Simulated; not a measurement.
### Random alloy of the polar orthorhombic (Pca2_1) HfO2 with Si on Hf sites line, x = 0.0312 (96 atoms): from LDA to hybrid functionals

The cell holds 96 atoms: 31 Hf, 64 O and 1 Si. Its edges and angles: a = 10.517 Å, b = 10.078 Å, c = 10.138 Å, α = 90.0°, β = 90.0°, γ = 90.0°. It derives from HfO2 (polar orthorhombic (Pca2_1) HfO2 with Si on Hf sites) and SiO2, repeated 2×2×2. polar orthorhombic (Pca2_1) HfO2 with Si on Hf sites: 96 atoms, 1 of 32 Hf sites given to Si at random, cell and internal coordinates interpolated linearly between the end members (Vegard's rule); not relaxed, displaced by a Gaussian of 0.02 A. Lattice constants are starting values near those of PBE.

| Quantity | Value |
| --- | --- |
| method | Kohn-Sham DFT, PBE, PAW (set soft_2), plane waves (and 4 further levels or steps) |
| program | unnamed code |
| settings of one run | cutoff 420 eV, 1×1×1 k-mesh, Gaussian occupations, smearing width 0.05 eV, threads 4, repeats 1×1×1, PAW set soft 2 |
| cost | 6 runs, 22 min in all on 4 threads of Arm Neoverse V1, shared host (the runs of this entry) |
| notes | One k-point samples the zone, so gaps and level spacings can miss the band edges. The geometry was built by rule, was displaced at random and isn’t relaxed at this level: its force components are 0.57 eV/Å r.m.s. The host structure and its lattice constant were typed by rule, without a check against the phase diagram. The levels lack spin–orbit coupling, which is large for the heavy elements here. |
| free energy per atom | -5463.3050 eV/atom |
| density | 10.18 g/cm³ |
| pressure | 3.988 GPa |
| r.m.s. force component | 0.5657 eV/Å |
| spacing of highest filled and lowest empty level | 2.568 eV |
| wall time of the 6 DFT runs | 22 min |

In order of size, the gap is 2.48 eV (LDA), 2.54 eV (PBEsol), 2.57 eV (PBE), 3.10 eV (r2SCAN) and 4.05 eV (HSE06). Among the changes of functional, dispersion, potentials or spin set against this reference, functional HSE06 moves the forces most, by 68 meV/Å r.m.s. (12 %).

[Hosts, paths, dates, database ids (printed as entryN), source tags and the programs' standing remarks are cut or masked in the printed files.]
